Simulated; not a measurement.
Records of electronic-structure calculations.

**Random alloy of the hcp Co-W line, x = 0.0312 (64 atoms): geometry optimisation**

The cell holds 64 atoms: 62 Co and 2 W. Its edges and angles: a = 10.021 Å, b = 10.020 Å, c = 8.076 Å, α = 90.0°, β = 90.0°, γ = 120.0°. It derives from Co (hcp Co-W) and W, repeated 4×4×2. hcp Co-W: 64 atoms, 2 of 64 Co sites given to W at random, cell and internal coordinates interpolated linearly between the end members (Vegard's rule), displaced by a Gaussian of 0.02 Å. Lattice constants are starting values near those of PBE; then relaxed.

| Quantity | Value |
| --- | --- |
| method | Kohn-Sham DFT, PBE, PAW (set soft_2), plane waves (and 2 further levels or steps) |
| program | unnamed code |
| settings of one run | cutoff 420 eV, 2×2×2 k-mesh, Fermi-Dirac occupations, smearing width 0.1 eV, collinear spin, threads 6, repeats 1×1×1, PAW set soft 2, starting moments on Co, summing to 105.4 μB |
| cost | 5 runs, 1.7 min in all on 1 × NVIDIA H100 80GB HBM3 with 6 threads of AMD EPYC 7R13 (Zen 3), shared host (the runs of this entry) |
| notes | The run is spin-polarised, with a total moment of 92.05 μB a cell (absolute 104.11). 368 levels are partly filled, by over 2 % (on the run’s k-points), as in a metal. The change to functional PBEsol moves the forces by 5.2 meV/Å r.m.s. Left aside here: functional r2SCAN (500 eV) (77 meV/Å). The host structure and its lattice constant were typed by rule, without a check against the phase diagram. No spin–orbit coupling is included, so levels derived from the heavy atoms are approximate. |
| energy change in the relaxation | -10.35 meV/atom |
| r.m.s. displacement | 0.043 Å |
| largest displacement | 0.088 Å |
| free energy per atom | -5290.4900 eV/atom |
| density | 9.511 g/cm³ |
| pressure | -0.005147 GPa |
| r.m.s. force component | 0.00556 eV/Å |
| wall time of the 5 DFT runs | 1.7 min |

Relaxation lowers the energy by 10.3 meV/atom and moves atoms by 0.043 Å r.m.s.; the r.m.s. force component goes from 0.29 to 0.0056 eV/Å. Displacements are taken in the final cell, so they leave out its strain. By the final cutoffs no bond was broken or made. The cell grew by 0.0 % in volume.

[Hosts, paths, dates, database ids (printed as entryN), source tags and the programs' standing remarks are cut or masked in the printed files.]
